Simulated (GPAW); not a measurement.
# NiS2 (1T monolayer): G0W0 on several meshes in GPAW

Aim: the GW shift of NiS2 (1T monolayer) against the k mesh.

Method: PBE and many-body steps on it, plane waves, in GPAW 26.7.0.

## 1. The starting structure

The cell holds 3 atoms: 1 Ni and 2 S. Its edges and angles: a = 3.354 Å, b = 3.354 Å, c = 13.800 Å, α = 90.0°, β = 90.0°, γ = 120.0°. Vacuum lies along c.

Coordinates:

```xyz
3
Lattice="3.3545 0.0000 0.0000 -1.6772 2.9051 0.0000 0.0000 0.0000 13.8000" Properties=species:S:1:pos:R:3
Ni    0.0000    0.0000    6.9000
S     0.0000    1.9367    8.0749
S     1.6772    0.9684    5.7251
```

The structure was relaxed with PBE. The runs that relaxed it are not among those shown.

## 2. Empty states on the mesh, 9×9×1 mesh, 228 bands

This step: GPAW 26.7.0; DFT, PBE, plane waves, PAW.

The sums over transitions need many empty states on a uniform mesh; this step solves for them.

run.py reads:

```python
import json
import numpy as np
from gpaw.mpi import world
from gpaw import GPAW

calc = GPAW('gs.gpw').fixed_density(kpts={'size': (9, 9, 1), 'gamma': True},
    nbands=266,
    convergence={'bands': 228},
    txt='nscf.txt')
calc.write('full.gpw', mode='all')
res = {}
kpts = calc.get_ibz_k_points()
res['kpts'] = kpts
res['eigenvalues'] = [calc.get_eigenvalues(kpt=k) for k in range(len(kpts))]
res['n_electrons'] = calc.get_number_of_electrons()

if world.rank == 0:
    with open('result.json', 'w') as f:
        json.dump(res, f, default=lambda x: x.tolist())
```

The run is started by

```bash
$ mpirun -n 4 gpaw python run.py
```

Numbers of over 12 decimals in the logs are rounded to 6 here.

What it wrote:

```text
Diagonalizing LCAO Hamiltonian
Converting LCAO to pw mode
convergence criteria:
- Maximum integral of absolute [eigenst]ate change: 4e-08 eV^2 / valence electron
maximum number of iterations: 100

SCF iterations
|iter     |     time |      energy | eigst |  dens |
|iter:   1|  |             | +4.62 |       |
|iter:   2|  |             | +3.37 |       |
|iter:   3|  |             | +2.24 |       |
[...]
|iter:  15|  |             | -7.11 |       |
|iter:  16|  |             | -7.37 |       |
|iter:  17|  |             | -7.69c|       |
SCF steps: 17
  __  _  _
 | _ |_)|_||  |
 |__||  | ||/\| - 26.7.0

Input parameters:
  mode=PW(ecut=600.0),
  convergence={'bands': 228},
  gpts=array([20, 20, 80]),
  kpts=MonkhorstPack(size=(9, 9, 1), gamma=True),
  maxiter=100,
  nbands=266,
  occupations=Occupations(name='fermi-dirac', width=0.001, fixmagmom=False),
  parallel={},
  xc=XC(name='PBE')
# Writing to full.gpw (mode='all')
  [... matrices ...]

timing:  # [seconds]
  Total: 0.080  # ━━━━━━━━━━━━━━━━━━━━━━━━━━━━━━━━━━━━━━━━━━━━━━━━━━━━━━━━━━━
```

Wall time 2.2 min (4 MPI ranks of Arm Neoverse V1, shared host); peak memory 1.3 GiB; 8.7 min of CPU time.

Numbers from this step:

```
gap                                                           : 0.6211 eV
k of the valence top                                          : 0, 0, 0
k of the conduction bottom                                    : 0.2222, 0, 0
least direct gap                                              : 0.9575 eV
k points computed                                             : 12
lowest point of the top converged band, above the valence top : 76.8026 eV
```

On this mesh the gap is 0.621 eV.

## 3. 9×9×1

G0W0 replaces the xc potential by the self-energy, built once from these orbitals. Only a window of levels is corrected, while the sums run over the empty bands that the input names.

This step: G0W0 on PBE, plane waves, PAW.

run.py reads:

```python
import json
import numpy as np
from gpaw.mpi import world
from gpaw.response.g0w0 import G0W0

gw = G0W0('full.gpw',
    filename='gw',
    kpts=[0, 3],
    bands=(12, 16),
    ecut=48,
    nbands=101,
    truncation='2D',
    integrate_gamma='sphere',
    q0_correction=True,
    frequencies={'type': 'nonlinear', 'domega0': 0.15, 'omega2': 15.0},
    eta=0.1,
    nblocksmax=True)
gw.calculate()
res = {mode: {k: v for k, v in r.items() if k != 'sigma_eskwn'}
       for mode, r in gw.all_results.items()}

if world.rank == 0:
    with open('result.json', 'w') as f:
        json.dump(res, f, default=lambda x: x.tolist())
```

The run is started by

```bash
$ mpirun -n 4 gpaw python run.py
```

What it wrote:

```text
Using integrator: PointIntegrator
NonLinearFrequencyDescriptor(from 0.000 to 110.916 eV, 183 points)
Nonperiodic BCs:  [False False  True]
Using integrator: PointIntegrator
NonLinearFrequencyDescriptor(from 0.000 to 110.916 eV, 183 points)
Nonperiodic BCs:  [False False  True]
Applying analytical 2D correction to W:
    Evaluating Gamma point contribution to W on a 17x17x1 grid
  ___  _ _ _
 |   || | | |
 | | || | | |
 |__ ||_____|
 |___|

BZ k-points: Symmetries present (total): 12

  [... matrices ...]
81 k-points: 9 x 9 x 1 Monkhorst-Pack grid
12 k-points in the irreducible part of the Brillouin zone
       k-points in crystal coordinates                weights
   0:     0.00000000    0.00000000    0.00000000          1/81
   1:     0.11111111    0.00000000    0.00000000          6/81
   2:     0.22222222   -0.11111111    0.00000000          6/81
   3:     0.22222222    0.00000000    0.00000000          6/81
   4:     0.33333333   -0.11111111    0.00000000         12/81
   5:     0.33333333    0.00000000    0.00000000          6/81
   6:     0.33333333    0.33333333    0.00000000          2/81
   7:     0.44444444   -0.22222222    0.00000000          6/81
   8:     0.44444444   -0.11111111    0.00000000         12/81
   9:     0.44444444    0.00000000    0.00000000          6/81
          ...
  11:     0.44444444    0.44444444    0.00000000          6/81

Distributing spins, k-points and bands (1 x 2 x 4) over 1 process
Number of blocks: 4

Quasi particle states:
k-points (IBZ indices): [0, 3]
Band range: (12, 16)
  [... matrices ...]
Computational parameters:
Plane wave cut-off: 48 eV
Number of bands: 101
Coulomb cutoff: 2D
Broadening: 0.1 eV

fxc modes: GW
Kernel: RPA
Using full-frequency real axis integration
Summing all q:

Calculating screened Coulomb potential
2D Coulomb truncation
NonLinearFrequencyDescriptor(from 0.000 to 110.916 eV, 183 points)
Removing empty qpoint cache files...

Calculating chi0 body with:
    Ground state adapter containing:
    Number of spins: 1
    Number of kpoints: 81
    Number of irreducible kpoints: 12
    Number of completely occupied states: 14
    Number of partially occupied states: 14
    Occupied states memory: 6.8359375 M / cpu

    Linear response parametrization:
    q_c: [0.0, 0.0, 0.0]
    Number of frequency points: 183
    Planewave cutoff: 48.0
    Number of bands: 101
    Number of planewaves: 93
    Broadening (eta): 0.1
    comm.size: 4
    kncomm.size: 1
    blockcomm.size: 4

    Memory estimate of potentially large arrays:
        chi0_wGG: 6.037777 M / cpu
Integrating chi0 body.

Symmetries of q_c:
    Direct symmetries (Uq -> q): 12
    Indirect symmetries (TUq -> q): 0
In total 12 allowed symmetries.

  [... matrices ...]
12 groups of equivalent kpoints. 85.185185% reduction.

Integral kind: spectral function
Integrating chi0 head and wings.

Symmetries of q_c:
    Direct symmetries (Uq -> q): 12
    Indirect symmetries (TUq -> q): 0
In total 12 allowed symmetries.

  [... matrices ...]
12 groups of equivalent kpoints. 85.185185% reduction.

Integral kind: spectral function wings

Calculating chi0 body with:
    Ground state adapter containing:
    Number of spins: 1
    Number of kpoints: 81
    Number of irreducible kpoints: 12
    Number of completely occupied states: 14
    Number of partially occupied states: 14
    Occupied states memory: 6.8359375 M / cpu

[... the further q-points ...]

Results:
f:      Occupation numbers
eps:     KS-eigenvalues [eV]
vxc:     KS vxc [eV]
exx:     Exact exchange [eV]
sigma:   Self-energies [eV]
dsigma:  Self-energy derivatives
Z:       Renormalization factors
qp:      QP-energies [eV]

k-point 0 (0): (0.000, 0.000, 0.000)                GW
band       f     eps     vxc     exx   sigma  dsigma       Z      qp
                                                                   GW
  12   1.000  -1.481 -16.492 -17.935   1.543  -0.499   0.667  -1.414
  13   1.000  -1.481 -16.492 -17.935   1.543  -0.499   0.667  -1.414
  14   0.000   0.425 -25.188 -21.939  -1.919  -1.021   0.495   1.083
  15   0.000   0.425 -25.188 -21.939  -1.919  -1.021   0.495   1.083

k-point 1 (3): (0.222, 0.000, 0.000)                GW
band       f     eps     vxc     exx   sigma  dsigma       Z      qp
                                                                   GW
  12   1.000  -2.078 -21.624 -25.008   3.317  -0.550   0.645  -2.122
  13   1.000  -1.817 -16.075 -17.891   1.819  -0.535   0.651  -1.815
  14   0.000  -0.860 -24.894 -22.185  -1.352  -0.567   0.638   0.006
  15   0.000   0.239 -23.639 -19.879  -2.305  -0.646   0.608   1.123
```

It took 1.9 min on 4 MPI ranks; peak memory 2.1 GiB; 7.7 min of CPU time.

Numbers from this step:

* G0W0 gap on the points computed: 1.421 eV
* least direct G0W0 gap on the computed points: 1.822 eV
* Z at the valence top: 0.6670
* Z at the conduction bottom: 0.6382
* starting gap on the mesh: 0.6211 eV
* k of the valence top: 0, 0, 0
* k of the conduction bottom: 0.2222, 0, 0

The gap on the mesh goes from 0.62 eV to 1.42 eV, a correction of +0.80 eV.

## 4. Empty states on the mesh, 6×6×1 mesh, 111 bands

This step: DFT, PBE, plane waves, PAW.

run.py reads:

```python
import json
import numpy as np
from gpaw.mpi import world
from gpaw import GPAW

calc = GPAW('gs.gpw').fixed_density(kpts={'size': (6, 6, 1), 'gamma': True},
    nbands=129,
    convergence={'bands': 111},
    txt='nscf.txt')
calc.write('full.gpw', mode='all')
res = {}
kpts = calc.get_ibz_k_points()
res['kpts'] = kpts
res['eigenvalues'] = [calc.get_eigenvalues(kpt=k) for k in range(len(kpts))]
res['n_electrons'] = calc.get_number_of_electrons()

if world.rank == 0:
    with open('result.json', 'w') as f:
        json.dump(res, f, default=lambda x: x.tolist())
```

The run is started by

```bash
$ mpirun -n 4 gpaw python run.py
```

What it wrote:

```text
Diagonalizing LCAO Hamiltonian
Converting LCAO to pw mode
convergence criteria:
- Maximum integral of absolute [eigenst]ate change: 4e-08 eV^2 / valence electron
maximum number of iterations: 100

SCF iterations
|iter     |     time |      energy | eigst |  dens |
|iter:   1|  |             | +4.23 |       |
|iter:   2|  |             | +2.92 |       |
|iter:   3|  |             | +1.85 |       |
[...]
|iter:  12|  |             | -6.70 |       |
|iter:  13|  |             | -7.39 |       |
|iter:  14|  |             | -7.79c|       |
SCF steps: 14
  __  _  _
 | _ |_)|_||  |
 |__||  | ||/\| - 26.7.0

Input parameters:
  mode=PW(ecut=600.0),
  convergence={'bands': 111},
  gpts=array([20, 20, 80]),
  kpts=MonkhorstPack(size=(6, 6, 1), gamma=True),
  maxiter=100,
  nbands=129,
  occupations=Occupations(name='fermi-dirac', width=0.001, fixmagmom=False),
  parallel={},
  xc=XC(name='PBE')
# Writing to full.gpw (mode='all')
  [... matrices ...]

timing:  # [seconds]
  Total: 0.040  # ━━━━━━━━━━━━━━━━━━━━━━━━━━━━━━━━━━━━━━━━━━━━━━━━━━━━━━━━━━━
```

Wall time 28 s (4 MPI ranks); peak memory 0.98 GiB; 1.9 min of CPU time.

This step gave:

```yaml
gap: 0.8507 eV
k_of_the_valence_top: 0, 0, 0
k_of_the_conduction_bottom: 0.1667, 0, 0
least_direct_gap: 1.158 eV
k_points_computed: 7
lowest_point_of_the_top_converged_band_above_the_valence_top: 44.81 eV
```

On this mesh the gap is 0.851 eV.

## 5. 6×6×1

This step: G0W0 on PBE, plane waves, PAW.

run.py reads:

```python
import json
import numpy as np
from gpaw.mpi import world
from gpaw.response.g0w0 import G0W0

gw = G0W0('full.gpw',
    filename='gw',
    kpts=[0, 1],
    bands=(12, 16),
    ecut=48,
    nbands=101,
    truncation='2D',
    integrate_gamma='sphere',
    q0_correction=True,
    frequencies={'type': 'nonlinear', 'domega0': 0.15, 'omega2': 15.0},
    eta=0.1,
    nblocksmax=True)
gw.calculate()
res = {mode: {k: v for k, v in r.items() if k != 'sigma_eskwn'}
       for mode, r in gw.all_results.items()}

if world.rank == 0:
    with open('result.json', 'w') as f:
        json.dump(res, f, default=lambda x: x.tolist())
```

The run is started by

```bash
$ mpirun -n 4 gpaw python run.py
```

What it wrote:

```text
Using integrator: PointIntegrator
NonLinearFrequencyDescriptor(from 0.000 to 110.916 eV, 183 points)
Nonperiodic BCs:  [False False  True]
Using integrator: PointIntegrator
NonLinearFrequencyDescriptor(from 0.000 to 110.916 eV, 183 points)
Nonperiodic BCs:  [False False  True]
Applying analytical 2D correction to W:
    Evaluating Gamma point contribution to W on a 25x25x1 grid
  ___  _ _ _
 |   || | | |
 | | || | | |
 |__ ||_____|
 |___|

BZ k-points: Symmetries present (total): 12

  [... matrices ...]
36 k-points: 6 x 6 x 1 Monkhorst-Pack grid + [1/12,1/12,0.000000]
7 k-points in the irreducible part of the Brillouin zone
       k-points in crystal coordinates                weights
   0:     0.00000000    0.00000000    0.00000000          1/36
   1:     0.16666667    0.00000000    0.00000000          6/36
   2:     0.33333333   -0.16666667    0.00000000          6/36
   3:     0.33333333    0.00000000    0.00000000          6/36
   4:     0.33333333    0.33333333    0.00000000          2/36
   5:     0.50000000    0.33333333    0.00000000         12/36
   6:     0.50000000    0.50000000    0.00000000          3/36

Distributing spins, k-points and bands (1 x 2 x 4) over 1 process
Number of blocks: 4

Quasi particle states:
k-points (IBZ indices): [0, 1]
Band range: (12, 16)
  [... matrices ...]
Computational parameters:
Plane wave cut-off: 48 eV
Number of bands: 101
Coulomb cutoff: 2D
Broadening: 0.1 eV

fxc modes: GW
Kernel: RPA
Using full-frequency real axis integration
Summing all q:

Calculating screened Coulomb potential
2D Coulomb truncation
NonLinearFrequencyDescriptor(from 0.000 to 110.916 eV, 183 points)
Removing empty qpoint cache files...

Calculating chi0 body with:
    Ground state adapter containing:
    Number of spins: 1
    Number of kpoints: 36
[...]
q_c: [1.3877787807814457e-17, 1.3877787807814457e-17, 0.0]
    Number of frequency points: 183
    Planewave cutoff: 48.0
    Number of bands: 101
    Number of planewaves: 93
    Broadening (eta): 0.1
    comm.size: 4
    kncomm.size: 1
    blockcomm.size: 4

    Memory estimate of potentially large arrays:
        chi0_wGG: 6.037777 M / cpu
Integrating chi0 body.

Symmetries of q_c:
    Direct symmetries (Uq -> q): 12
    Indirect symmetries (TUq -> q): 0
In total 12 allowed symmetries.

  [... matrices ...]
7 groups of equivalent kpoints. 80.555556% reduction.

Integral kind: spectral function
Integrating chi0 head and wings.

Symmetries of q_c:
    Direct symmetries (Uq -> q): 12
    Indirect symmetries (TUq -> q): 0
In total 12 allowed symmetries.

  [... matrices ...]
7 groups of equivalent kpoints. 80.555556% reduction.

Integral kind: spectral function wings

Calculating chi0 body with:
    Ground state adapter containing:
    Number of spins: 1
    Number of kpoints: 36
    Number of irreducible kpoints: 7
    Number of completely occupied states: 14
    Number of partially occupied states: 14
[... the further q-points ...]

Results:
f:      Occupation numbers
eps:     KS-eigenvalues [eV]
vxc:     KS vxc [eV]
exx:     Exact exchange [eV]
sigma:   Self-energies [eV]
dsigma:  Self-energy derivatives
Z:       Renormalization factors
qp:      QP-energies [eV]

k-point 0 (0): (0.000, 0.000, 0.000)                GW
band       f     eps     vxc     exx   sigma  dsigma       Z      qp
                                                                   GW
  12   1.000  -1.481 -16.492 -17.953   1.525  -0.484   0.674  -1.438
  13   1.000  -1.481 -16.492 -17.953   1.525  -0.484   0.674  -1.438
  14   0.000   0.425 -25.188 -21.868  -1.925  -1.015   0.496   1.117
[...]
k-point 1 (1): (0.167, 0.000, 0.000)                GW
band       f     eps     vxc     exx   sigma  dsigma       Z      qp
                                                                   GW
[...]
14   0.000  -0.630 -24.923 -22.071  -1.430  -0.564   0.640   0.279
  15   0.000   0.275 -23.898 -20.213  -2.179  -0.891   0.529   1.071
```

Wall time 35 s (4 MPI ranks); peak memory 1.6 GiB; 2.3 min of CPU time.

This step gave:

```yaml
g0w0_gap_on_the_points_computed: 1.717 eV
least_direct_g0w0_gap_on_the_computed_points: 2.121 eV
z_at_the_valence_top: 0.6739
z_at_the_conduction_bottom: 0.6395
starting_gap_on_the_mesh: 0.8507 eV
k_of_the_valence_top: 0, 0, 0
k_of_the_conduction_bottom: 0.1667, 0, 0
```

Against G0W0 in GPAW (9×9×1 mesh, 101 bands, screening to 48 eV, full frequency, Hilbert transform), the gap moves by +0.297 eV.

## 6. Side by side

Times are wall times on 4 MPI ranks of Arm Neoverse V1, shared host, good to a factor of about two.

| run | mesh | bands | screening cutoff (eV) | DFT gap (eV) | gap on the mesh (eV) | direct (eV) | time |
| --- | --- | --- | --- | --- | --- | --- | --- |
| 9×9×1 | 9×9×1 | 101 | 48 | 0.621 | 1.421 | 1.822 | 1.9 min |
| 6×6×1 | 6×6×1 | 101 | 48 | 0.851 | 1.717 | 2.121 | 35 s |

## 7. Summary of results

```json
{"9×9×1": "1.421 eV", "6×6×1": "1.717 eV", "known limits": "not at the basis limit; no spin polarisation; d states lean on the start"}
```

In words: 6×6×1: +0.297 eV against 9×9×1, +0.230 eV of it in the start. Bands and cutoff are finite, so the gap is not at the basis limit. The miss can reach some tenths of an eV and take either sign; the mesh is an error of its own. These stock PAW sets were not made for GW. In the G0W0 runs levels were corrected at 2 k points alone, so a gap called «on the mesh» is the least over those, and an edge elsewhere would be missed. The runs have no spin polarisation. For a closed low-spin shell that is the natural state; where a d or f shell is open it is a constraint, and the gap is then not the crystal's own. With d states at the gap, one-shot GW leans hard on its start.

[Paths, hosts, dates, memory and timing lines, banners, echoed tables and standing remarks are left out of the program output.]

[Logs are printed without paths, hosts, clocks, repeated set-up lines and the standing remarks that a program may print on its own settings, such as how far it seeks lower states.]

[Runs of the session that timed out or met a known fault of the program may be left out.]

[Hosts, paths, dates, database ids (printed as entryN), source tags and the programs' standing remarks are cut or masked in the printed files.]
